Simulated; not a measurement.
# Is the response still linear at 0.5 V/Å? alpha-Al2Se3 ferroelectric layer monolayer

The dipole of a slab grows in proportion to a weak field along its normal. Does the weak-field slope carry to a strong field?

Set-up. Plane waves with PAW datasets (the program's set soft_2), PBE-D3(BJ); atoms held at their relaxed places, 18 Å of vacuum, dipole correction, cell area 12.13 Å², 12×12 k-points, smearing 0.02585 eV. Without field the slab has a gap of 1.63 eV.

```
  run  field (V/Å)  dipole (e·Å)
run 1        −0.10      −0.17375
run 2         0.00      −0.12017
run 3         0.10      −0.06654
run 4         0.50             ?
```

**Question.** What value belongs in the row marked “?”, and how far can the other rows tell?

A least-squares line through the 3 rows shown has slope 0.536050 and intercept −0.120153; no row lies more than 0.00002 e·Å off it. A perfect conductor with that slope would be 180.95 × 0.53605 / 12.13 = 8.00 Å thick. At 0.50 it gives 0.536050 × 0.50 + (−0.120153) = 0.14787 e·Å, beyond the rows fitted. Rounding and scatter of the rows alone allow about ±0.00009 e·Å there.

The run itself gives 0.14879 e·Å: a miss of +0.00092 e·Å. That is under 1 % of the induced dipole, so the response is still linear.

Caveats: Ions are held, so this is the electronic response. Of the series that stay linear within 1 %, this collection keeps about one in seven, and it keeps all that bend.

Measured cost of this study's runs, whether or not they are used above (Al2Se3, 5 atoms, k-mesh 12×12×1, cutoff 420 eV), all on 4 threads of Intel Xeon Platinum 8488C (Sapphire Rapids), shared host:

| run | level | runs | wall time |
| --- | --- | --- | --- |
| cell relaxation | PBE-D3(BJ) | 1 | 33 s |
| SCF, bands and DOS | PBE-D3(BJ) | 2 | 16 to 17 s each |
| SCF and bands | PBE-D3(BJ) | 3 | 7.1 to 8 s each |
| relaxation of atoms | PBE-D3(BJ) | 2 | 10 to 11 s each |
| SCF and bands | PBE, spin-orbit | 2 | 40 to 41 s each |

[Logs are printed without paths, hosts, clocks, repeated set-up lines and the standing remarks that a program may print on its own settings, such as how far it seeks lower states.]
